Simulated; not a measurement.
Computed results, one entry a study.

Relaxing twisted 1T-PtSe2 bilayer, 87.80° (78 atoms). The cell holds 78 atoms: 26 Pt and 52 Se. Its edges and angles: a = 13.449 Å, b = 13.449 Å, c = 22.440 Å, α = 90.0°, β = 90.0°, γ = 120.0°. It derives from PtSe2 (1T-PtSe2). 1T-PtSe2 (a = 3.73 A) under 1T-PtSe2 (a = 3.73 A), bilayer, commensurate cell of 13 unit cells a layer, twist 87.80 deg; facing atoms 3.24 A apart; 14 A of vacuum; flat layers, displaced by a Gaussian of 0.01 A; then relaxed. Regions: layer 1, 39 atoms (13 Pt and 26 Se); layer 2, 39 atoms (13 Pt and 26 Se). Vacuum lies along c. The calculation used Kohn-Sham DFT, PBE+D4, PAW (set soft_2, large core), plane waves, with cutoff 420 eV, 1×1×1 k-mesh, Gaussian occupations, smearing width 0.025 eV in one of its runs. The energy change in the relaxation is -5.596 meV/atom, the r.m.s. displacement is 0.132 Å and the largest displacement is 0.174 Å. The free energy per atom is -5893.9221 eV/atom and the r.m.s. force component is 0.00621 eV/Å. The spacing of highest filled and lowest empty level is 0.9885 eV. The potential in mid-vacuum, over the Fermi level is 4.895 eV and the wall time of the 2 DFT runs is 3.9 min. It took 2 runs, 3.9 min in all on 4 threads of Arm Neoverse V2, shared host (the runs of this entry). Relaxation lowers the energy by 5.60 meV/atom and moves atoms by 0.13 Å r.m.s. By the final cutoffs no bond was broken or made. From the first step to the last the energy fell by 0.437 eV, and the largest move was 0.17 Å (Se69, with 1 other atom within 2 % of it). One k-point samples the zone, so gaps and level spacings can miss the band edges. The program's warnings: datasets by core and xc potential rough in thin density. Spin–orbit coupling is left out, which matters for the levels of the heavy elements.

[Hosts, paths, dates, database ids (printed as entryN), source tags and the programs' standing remarks are cut or masked in the printed files.]
